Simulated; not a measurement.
# YbP (Fm-3m): electron–phonon coupling and resistivity, part 2 of 3

Question: is the lattice of YbP (Fm-3m) stable, and if so, what are its coupling constant and resistivity?

DFT PBEsol, scalar-relativistic, plane waves, PAW.

So far. Step 2 (Relaxation): The largest force is now zero by symmetry and the largest stress component 0.029 GPa, small enough for phonons. The relaxed cell has a = 5.516 Å (conventional setting).

## 3. Lattice stability: q 2×2×2, k 6×6×6

Before any scattering is computed, the phonons show whether the structure is a minimum.

File input.yaml:

```yaml
crystal:
  lattice:
    - [0.0, 2.7580056337, 2.7580056337]
    - [2.7580056337, 0.0, 2.7580056337]
    - [2.7580056337, 2.7580056337, 0.0]
  atoms:
    - { symbol: Yb, position: [0.5, 0.5, 0.5] }
    - { symbol: P, position: [0.0, 0.0, 0.0] }
kpoints:
  mp_grid: { grid: [6, 6, 6] }
hamiltonian:
  xc: pbesol
scf:
  occupations: { method: methfessel_paxton, width: 0.2 }
output:
  eigenvalues: true
phonons:
  method: dfpt
  qmesh: [2, 2, 2]
  temperatures: { t_max: 1000, t_step: 50 }
  qpath:
    path:
      - [[0.0, 0.0, 0.0], [0.5, 0.0, 0.5], [0.625, 0.25, 0.625]]
      - [[0.375, 0.375, 0.75], [0.0, 0.0, 0.0], [0.5, 0.5, 0.5], [0.5, 0.25, 0.75], [0.5, 0.0, 0.5]]
    npoints: 10
```

Launch:

```sh
$ dft run input.yaml --threads 4 --pin off --max-ram 10240MiB --backend cpu --events-out ev --progress --plain --runs-dir out
```

Numbers of over 12 decimals in the logs are rounded to 6 here.

The log of the run:

```text
[...]
Crystal: 2 atoms, lattice volume = 41.958 Å³
Basis set: ecut = 420 eV, 869 PW (Γ), exchange–correlation on 54×54×54 points (8 copies of the dense FFT grid, shifted against one another)
Bands: 19, of which v1, the nominal top of the filled ones, is band 15 counted from 1 (14 counted from 0)
Symmetry: 48 space group operations
k-points: 16 of 216
[...]
SCF iter   1: F=—  HF=-14420.434821 eV  |F-HF|=—  |Δ(HF+E_count)|=         —  Δρ=1.74e-1  dr2=1.25e1  ethr=3.10e-3  ⟨swp⟩=5.6  Hψ=1451  notcnv=0
[...]
SCF iter  14: F=-14419.028592 eV  HF=-14419.028592 eV  |F-HF|=3.64e-12  |Δ(HF+E_count)|=    0.00e0  S|Δr|=    0.00e0  Δρ=3.22e-8  dr2=3.35e-13  ethr=1.00e-12  ⟨swp⟩=6.2  Hψ=1442  notcnv=0
SCF 1 converged in 14 iterations: F = -14419.028592 eV  dr2 = 3.35e-13
[...]
phonons: the bands overlap, so this run is a metal and interpolates without the dipole-dipole term. If the crystal is really an insulator or semiconductor, its LO-TO splitting is missing
NSCF: frozen V_eff on 16 k-points
WARN: eigensolver did not converge in 2 slots of this pass, the one above among them; of largest residual over every band (k=2): 1 band(s) unlocked (lowest unlocked band 18, counted from 0; max residual 2.18e-3 eV among the unlocked bands, 2.18e-3 eV over every band); of lowest unlocked band (k=2): band 18
[...]
DFPT response loops at q = (0, 0, 0) (fractional): preconditioner auto → Kerker (q_TF=auto, 2.565 Å⁻¹) (partly filled bands, converged f_vac=0.000); β = 1.00, the filter's whole step (`scf.mixing.beta` (0.50) is not read by the response loops under this deck's `scf.mixing.preconditioner`; to damp them name `kerker` or `kerker_dos`, under which they read `scf.mixing.beta`, and type it under 1.00, their step now; both keys bind the ground state too); Broyden in place of MSR1
[...]
SCF converged after 14 iterations
Stability not checked: this state was not tested for a lower state beside it, because cold or Methfessel-Paxton smearing, or corrected tetrahedra, fill the levels in a way that the test cannot read (fill_not_monotonic; see scf.lower_state_search)
Free energy (F): -14419.028592 eV
[...]
Internal energy: -14419.130504 eV  (E = F + TS)
E sigma→0 (E₀):  -14419.054070 eV
Entropy (-TS):   0.101912 eV (50.956 meV/atom)
Fermi energy:    11.585674 eV
[...]
--- Band table (eV; the first three rows and the last of 16) ---
  k-point 0: bands = [... 11 lower, 11.3689, 13.1198, 13.1198, 13.1198, 14.3271, 14.3271, 14.3271, 15.2996]
  k-point 1: bands = [... 11 lower, 11.3697, 11.7490, 12.1215, 12.1215, 14.8359, 14.9539, 14.9539, 16.8656]
  k-point 2: bands = [... 11 lower, 11.3713, 11.4002, 11.4054, 11.4054, 15.4758, 16.4098, 16.4098, 19.4447]
  k-point 15: bands = [... 11 lower, 11.3038, 11.3262, 11.4081, 11.5193, 14.3862, 16.4994, 17.4725, 18.6179]
--- Phonons (Γ-DFPT): 2 representative perturbations + reference (Σ response iterations 6) ---
  ASR residual: 3.131e-5 → 0.000e0 eV/Å²; symmetrization residual: 1.091e-6 eV/Å²
  ASR residual per site (eV/Å²): 3.13e-5 4.17e-6
  Γ frequencies (cm⁻¹): 0.00 0.00 0.00 253.29 253.29 253.29
--- Phonons (arbitrary-q DFPT): 3 irreducible q on the 2×2×2 mesh ---
  q = [0.0000, 0.0000, 0.0000] (star 1, of the zone-centre solve; hermiticity 3.52e-7, symmetrization 4.60e-12): -0.00 0.00 0.00 253.29 253.29 253.29
  q = [0.0000, 0.0000, -0.5000] (star 4, 2 solved perturbations on 68 of 216 k-point pairs; hermiticity 1.60e-13, symmetrization 4.37e-12): 105.93 105.93 133.19 232.97 232.97 251.24
  q = [0.0000, -0.5000, -0.5000] (star 3, 4 solved perturbations in 152 linear systems a pass and spin channel, the states on 46 of 216 k-point pairs; hermiticity 8.05e-7, symmetrization 4.87e-13): 77.05 77.05 106.64 256.88 256.88 270.99
  sum rule: each row above includes the acoustic sum rule's correction from the zone centre's row sums; it moved no ω² by more than (0.22 cm⁻¹)²
  mesh force constants: q→R imaginary residual 3.74e-17; ASR residual 3.131e-5 → 0.000e0 eV/Å²; symmetrization residual 1.776e-15 eV/Å²
  interpolated dispersion: 62 rows × 6 modes
  density of states and harmonic sums: on the 20×20×20 q-mesh, interpolated from the force constants of a 2×2×2 supercell (no non-analytic term)
  largest difference from the sums on the solved wave vectors: F 8.58e-2 eV, S 1.18e-4 and C_V 3.23e-5 eV/K
  zero-point energy: 0.064101 eV/cell   skipped modes (ω ≤ 0): 3   left out of the sums: 6.25e-5 of the cell's modes: C_V's classical limit lies that fraction below 3 k_B per atom; for a crystal, a wire or a layer, F and S can be off by more, and a phonons.interpolated_qmesh denser along its periods is the remedy for the sampling
```

Elapsed: 11 s, on 4 threads of Arm Neoverse V1, shared host; peak memory 0.49 GiB; 40 s of CPU time.

Numbers from this step:

```yaml
zero_point_energy: 0.06410 eV/cell
share_of_imaginary_modes_in_the_plain_interpolation_between_solved_wavevectors: 0
highest_frequency_solved_or_plainly_interpolated: 271 cm⁻¹
debye_temperature_second_moment: 352 K
```

Solved on the 2×2×2 mesh alone; all other wavevectors are interpolated. The phonon branches at the labelled points (cm⁻¹):

```
    point  branch 1  branch 2  branch 3  branch 4  branch 5  branch 6
        Γ         0         0         0       253       253       253
  halfway        56        56       112       247       253       253
        X        77        77       107       257       257       271
  halfway        82        86       105       254       256       269
        U        93       100       104       248       253       265
jump to K        93       100       104       248       253       265
  halfway        62        91       110       238       248       253
        Γ         0         0         0       253       253       253
  halfway        72        72        92       244       244       253
        L       106       106       133       233       233       251
  halfway       100       101       121       238       249       256
        W        94        94       113       241       262       262
  halfway        83        96       103       250       258       268
        X        77        77       107       257       257       271
```

The phonon branches as a text plot (rows in cm⁻¹):

```
    265 |         **********                             ********
    254 |************************************************   *****
    243 |   ****          **********       ****     **********
    231 |                    ***               *******
    220 |
    209 |
    198 |
    186 |
    175 |
    164 |
    152 |
    141 |
    130 |                                      *******
    119 |       **         *****              *       *****
    107 |      *  ******* * *** *            *  ******     ******
     96 |    **         ****   ***          * **     *********
     85 |   *          **   ***              *              ****
     73 |        ******        * ***       **                  **
     62 |  *    *               * **      **
     51 |    ***                 *  *     *
     40 |   *                     ***    *
     28 | **                        **   *
     17 | *                          *  *
      6 |*                            **
         Γ           X  U|K            Γ         L        W     X
```

Lowest modes at the softest wavevector of the mesh. The modes at q = (0.500, 0.000, 0.500) (shares of kinetic energy by element, %):

```
mode  frequency (cm⁻¹)  Yb %  P %
   1              77.1    89   11
   2              77.1    89   11
   3             106.6    93    7
   4             256.9    11   89
   5             256.9    11   89
   6             271.0     7   93
```

Displacements in mode 2 (77.1 cm⁻¹), the largest set to 1, in the home cell:
```
Yb1  0.00  0.00 -1.00
P2   0.00  0.00  0.83
```

Displacements in mode 6 (271.0 cm⁻¹), the largest set to 1, in the home cell:
```
Yb1  0.00 -0.11  0.00
P2   0.00  1.00  0.00
```

Among the solved wavevectors the lowest mode, translations apart, is 77.1 cm⁻¹, so these are real on this k mesh.

## 4. Coupling and resistivity: q 2×2×2, k 6×6×6, scattering 8×8×8

The cheapest meshes give a first estimate and the cost of a run.

Edit input.yaml of step 3 so:

```diff
@@ -25 +25,6 @@
     npoints: 10
+  electrical_resistivity:
+    mesh: [8, 8, 8]
+    temperatures: [20.0, 50.0, 77.0, 100.0, 150.0, 200.0, 300.0, 400.0, 600.0, 800.0]
+  superconductivity: { mesh: [8, 8, 8], eliashberg_equations: false }
+  electron_occupations: "off"
```

The log of the run:

```text
[...]
Crystal: 2 atoms, lattice volume = 41.958 Å³
Basis set: ecut = 420 eV, 869 PW (Γ), exchange–correlation on 54×54×54 points (8 copies of the dense FFT grid, shifted against one another)
Bands: 19, of which v1, the nominal top of the filled ones, is band 15 counted from 1 (14 counted from 0)
Symmetry: 48 space group operations
k-points: 16 of 216
[...]
SCF iter   1: F=—  HF=-14420.434821 eV  |F-HF|=—  |Δ(HF+E_count)|=         —  Δρ=1.74e-1  dr2=1.25e1  ethr=3.10e-3  ⟨swp⟩=5.6  Hψ=1451  notcnv=0
[...]
SCF iter  14: F=-14419.028592 eV  HF=-14419.028592 eV  |F-HF|=3.64e-12  |Δ(HF+E_count)|=    0.00e0  S|Δr|=    0.00e0  Δρ=3.22e-8  dr2=3.35e-13  ethr=1.00e-12  ⟨swp⟩=6.2  Hψ=1442  notcnv=0
SCF 1 converged in 14 iterations: F = -14419.028592 eV  dr2 = 3.35e-13
[...]
SCF iter   1: F=—  HF=-14420.434821 eV  |F-HF|=—  |Δ(HF+E_count)|=         —  Δρ=1.74e-1  dr2=1.25e1  ethr=3.10e-3  ⟨swp⟩=5.6  Hψ=1451  notcnv=0
[...]
SCF iter  14: F=-14419.028592 eV  HF=-14419.028592 eV  |F-HF|=1.09e-11  |Δ(HF+E_count)|=  7.28e-12  S|Δr|=    0.00e0  Δρ=3.22e-8  dr2=3.33e-13  ethr=1.00e-12  ⟨swp⟩=3.2  Hψ=761  notcnv=0
SCF 2 converged in 14 iterations: F = -14419.028592 eV  dr2 = 3.33e-13
[...]
SCF converged after 14 iterations
[...]
Free energy (F): -14419.028592 eV
[...]
Internal energy: -14419.130504 eV  (E = F + TS)
E sigma→0 (E₀):  -14419.054070 eV
Entropy (-TS):   0.101912 eV (50.956 meV/atom)
Fermi energy:    11.585674 eV
[...]
--- Band table (eV; the first three rows and the last of 16) ---
  k-point 0: bands = [... 11 lower, 11.3689, 13.1198, 13.1198, 13.1198, 14.3271, 14.3271, 14.3271, 15.2996]
  k-point 1: bands = [... 11 lower, 11.3697, 11.7490, 12.1215, 12.1215, 14.8359, 14.9539, 14.9539, 16.8656]
  k-point 2: bands = [... 11 lower, 11.3713, 11.4002, 11.4054, 11.4054, 15.4758, 16.4098, 16.4098, 19.4447]
  k-point 15: bands = [... 11 lower, 11.3038, 11.3262, 11.4081, 11.5193, 14.3862, 16.4994, 17.4725, 18.6179]
[...]
ASR residual: 2.584e-5 → 0.000e0 eV/Å²; symmetrization residual: 1.371e-7 eV/Å²
  ASR residual per site (eV/Å²): 2.58e-5 4.25e-6
  Γ frequencies (cm⁻¹): 0.00 0.00 0.00 253.29 253.29 253.29
--- Phonons (arbitrary-q DFPT): 3 irreducible q on the 2×2×2 mesh ---
[...]
interpolated dispersion: 62 rows × 6 modes
[...]
--- Electrical resistivity: potentials and phonons of a 2×2×2 supercell ---
  scattering by harmonic phonons alone, with no dipole-dipole term; scattering by other electrons, impurities, surfaces and spin disorder is left out, and so is spin–orbit coupling
  the resistivity is that of a variational response, whose dependence on the energy is improved iteratively
  at the Fermi level of each mesh (of a tensor a third of its trace):
           mesh   spin    states/(eV spin)  plasma energy (eV)         λ      λ_tr    ħω_log (meV)
          8×8×8                     1.6126              3.7609    0.1093    0.1425          19.770
          4×4×4                     1.3653              2.8046    0.1101    0.1498          21.244
  resistivity on the deck's mesh, µΩ·cm:
     T (K)       trace/3  mesh converged            xx            yy            zz    lowest order   relaxation time
     20.00     1.3723e-2              no     1.3723e-2     1.3723e-2     1.3723e-2       2.3877e-2         2.0578e-2
     50.00     3.4923e-1              no     3.4923e-1     3.4923e-1     3.4923e-1       4.7219e-1         3.8792e-1
     77.00      1.0283e0              no      1.0283e0      1.0283e0      1.0283e0        1.3209e0          1.0654e0
    100.00      1.8270e0              no      1.8270e0      1.8270e0      1.8270e0        2.2729e0          1.8480e0
    150.00      3.8473e0              no      3.8473e0      3.8473e0      3.8473e0        4.5755e0          3.8166e0
    200.00      5.9007e0              no      5.9007e0      5.9007e0      5.9007e0        6.9018e0          5.8200e0
    300.00      9.8722e0              no      9.8722e0      9.8722e0      9.8722e0        1.1453e1          9.7058e0
    400.00      1.3786e1              no      1.3786e1      1.3786e1      1.3786e1        1.5965e1          1.3538e1
    600.00      2.1831e1              no      2.1831e1      2.1831e1      2.1831e1        2.5210e1          2.1398e1
    800.00      3.0443e1              no      3.0443e1      3.0443e1      3.0443e1        3.5064e1          2.9781e1
  mean free path at 20 K (of a tensor a third of its trace): 8381 nm by what each carries, 7325 by the Fermi surface alone
  Hall coefficient in a weak field at 20 K (a third of the trace): 2.290e-10 m³/C (how far it moves between the two finest meshes is not known); by each state's relaxation time: 2.508e-10 m³/C; by a constant relaxation time: 2.127e-10 m³/C
[...]
the resistivity times a path that all electrons share, by the Fermi surface of the deck's mesh alone (a third of the trace): 1.005e-15 Ω·m²
  not converged in the mesh (λ_tr; the resistivity at 20 K by 32.77 %; the resistivity at 50 K by 52.76 %; the resistivity at 77 K by 57.91 %; the resistivity at 100 K by 61.79 %; the resistivity at 150 K by 66.07 %; the resistivity at 200 K by 67.13 %; the resistivity at 300 K by 66.49 %; the resistivity at 400 K by 65.00 %; the resistivity at 600 K by 62.85 %; the resistivity at 800 K by 63.49 %): between neighbour [...]
  vibrations of 8 cells: unjudged by the run; compare a larger repeat
  the changes of the potential over all sites missed a rigid shift's by 0.00 % (the site terms' by 0.00 %)
  between the force constants' wavevectors the phonons are obtained by Fourier interpolation alone: phonons.electron_occupations is off
--- Superconductivity: potentials and phonons of a 2×2×2 supercell ---
  pairing by harmonic phonons, in the closed forms alone; spin fluctuations are left out, and so is spin–orbit coupling
           mesh         λ    ħω_log (meV)  μ* declared at (meV)
          8×8×8    0.1093          19.770               24.603
          4×4×4    0.1101          21.244               25.449
  λ by the species' shares of the modes' patterns: Yb 0.0468, P 0.0625
  transition temperature on the deck's mesh (K), isotropic and anisotropic, restricted to the Fermi surface (FSR) and over the full bandwidth (FBW), and the last with the density of states resolved in a narrower window:
        μ*   McMillan   Allen–Dynes      iso. FSR      iso. FBW    aniso. FSR    aniso. FBW  narrow window
      0.08      0.000         0.000             -             -             -             -              -
      0.10      0.000         0.000             -             -             -             -              -
      0.12          -             -             -             -             -             -              -
      0.13          -             -             -             -             -             -              -
      0.14          -             -             -             -             -             -              -
      0.16          -             -             -             -             -             -              -
      0.20          -             -             -             -             -             -              -
  not judged without the Eliashberg equations: between neighbouring meshes, the two finest first, λ moves by 0.75 %
  vibrations of 8 cells: unjudged by the run; compare a larger repeat
[...]
```

Wall time 48 s (4 threads); peak memory 0.7 GiB.

This step gave:

| Quantity | Value |
| --- | --- |
| resistivity at 300 K | 9.872 μΩ cm |
| coupling constant λ | 0.1093 |
| density of states at the Fermi level | 1.613 states/eV a spin and cell |
| log mean phonon energy ħω_log | 19.77 meV |
| transport coupling constant λ_tr | 0.1425, 0.1425, 0.1425 (xx, yy, zz) |
| Drude plasma energy | 3.761, 3.761, 3.761 eV (xx, yy, zz) |
| resistivity times mean free path | 10.05, 10.05, 10.05 × 10⁻¹⁶ Ω m² (xx, yy, zz) |
| second-moment phonon energy ħω₂ | 24.60 meV |
| coupling λ by branch | 0.0175, 0.0147, 0.0142, 0.0258, 0.0203, 0.0168 (branches by rank of frequency) |

Resistivity, by row:

```
T (K)  ρ_xx (μΩ cm)     ρ_yy     ρ_zz  ρ by Ziman's lowest order, mean  ρ by relaxation times, mean  within 2 % of the coarser mesh
   20       0.01372  0.01372  0.01372                          0.02388                      0.02058                              no
   50        0.3492   0.3492   0.3492                           0.4722                       0.3879                              no
   77         1.028    1.028    1.028                            1.321                        1.065                              no
  100         1.827    1.827    1.827                            2.273                        1.848                              no
  150         3.847    3.847    3.847                            4.576                        3.817                              no
  200         5.901    5.901    5.901                            6.902                         5.82                              no
  300         9.872    9.872    9.872                            11.45                        9.706                              no
  400         13.79    13.79    13.79                            15.96                        13.54                              no
  600         21.83    21.83    21.83                            25.21                         21.4                              no
  800         30.44    30.44    30.44                            35.06                        29.78                              no
```

Some states were left unconverged by the eigensolver. By its own test the run is not converged in the mesh. λ = 0.109 and 9.87 μΩ cm at 300 K. The run's own test puts 66 % between its two finest meshes on the component of the resistivity at 300 K that moves most, so it is not converged.

## 5. Resistivity: q 2×2×2, k 8×8×8, scattering 12×12×12

The next rung changes the k mesh of the density and its response; the scattering mesh, which samples the Fermi surface.

Edit input.yaml of step 4 so:

```diff
@@ -9,3 +9,3 @@
 kpoints:
-  mp_grid: { grid: [6, 6, 6] }
+  mp_grid: { grid: [8, 8, 8] }
 hamiltonian:
@@ -26,5 +26,4 @@
   electrical_resistivity:
-    mesh: [8, 8, 8]
+    mesh: [12, 12, 12]
     temperatures: [20.0, 50.0, 77.0, 100.0, 150.0, 200.0, 300.0, 400.0, 600.0, 800.0]
-  superconductivity: { mesh: [8, 8, 8], eliashberg_equations: false }
-  electron_occupations: "off"
+  superconductivity: { mesh: [12, 12, 12] }
```

The log of the run:

```text
[...]
Crystal: 2 atoms, lattice volume = 41.958 Å³
Basis set: ecut = 420 eV, 869 PW (Γ), exchange–correlation on 54×54×54 points (8 copies of the dense FFT grid, shifted against one another)
Bands: 19, of which v1, the nominal top of the filled ones, is band 15 counted from 1 (14 counted from 0)
Symmetry: 48 space group operations
k-points: 29 of 512
[...]
not converged in the mesh (λ): between neighbouring meshes, the two finest first, λ moves by 19.89 % and 2.28 % and the anisotropic transition temperature over the full bandwidth at μ* = 0.13 by nothing (neither mesh has one) and nothing (neither mesh has one); converged means that the two finest part by at most 2.00 % and 5.00 %
  vibrations of 8 cells: unjudged by the run; compare a larger repeat
[...]
[key lines of the parts left out:]
SCF converged after 13 iterations
Free energy (F): -14419.019538 eV
Fermi energy:    11.559682 eV
```

Run time: 99 s. Hardware: 4 threads; peak memory 1.8 GiB.

Numbers from this step:

```yaml
zero_point_energy: 0.06370 eV/cell
highest_frequency_solved_or_plainly_interpolated: 268.8 cm⁻¹
debye_temperature_second_moment: 350 K
resistivity_at_300_k: 9.647 μΩ cm
coupling_constant_lambda: 0.1447
density_of_states_at_the_fermi_level: 1.61 states/eV a spin and cell
log_mean_phonon_energy_omega_log: 20.28 meV
transport_coupling_constant_lambda_tr: 0.1713, 0.1713, 0.1713 (xx, yy, zz)
drude_plasma_energy: 4.22, 4.22, 4.22 eV (xx, yy, zz)
resistivity_times_mean_free_path: 8.605, 8.605, 8.605 × 10⁻¹⁶ Ω m² (xx, yy, zz)
second_moment_phonon_energy_omega: 24.98 meV
coupling_lambda_by_branch: 0.0216, 0.0184, 0.0165, 0.038, 0.0281, 0.0221 (branches by rank of frequency)
```

Some states were left unconverged by the eigensolver. By its own test the run is not converged in the mesh. λ = 0.145 and 9.65 μΩ cm at 300 K, against 0.109 and 9.87 in the run with q 2×2×2, k 6×6×6, scattering 8×8×8 (+32.4 % and -2.3 %). N(E_F) moves by -0.2 % and the coupling-weighted phonon energy by +1.5 %; λ goes as N/ω², which would give -3.2 % if the matrix elements stayed. The run's own test puts 18 % between its two finest meshes on the component of the resistivity at 300 K that moves most, more than that change. By the run's own test λ moves by 20 % between its two finest scattering meshes.

(Part 2 of 3 ends here.)

[Logs are printed without paths, hosts, clocks, repeated set-up lines and the standing remarks that a program may print on its own settings, such as how far it seeks lower states.]

[Hosts, paths, dates, database ids (printed as entryN), source tags and the programs' standing remarks are cut or masked in the printed files.]
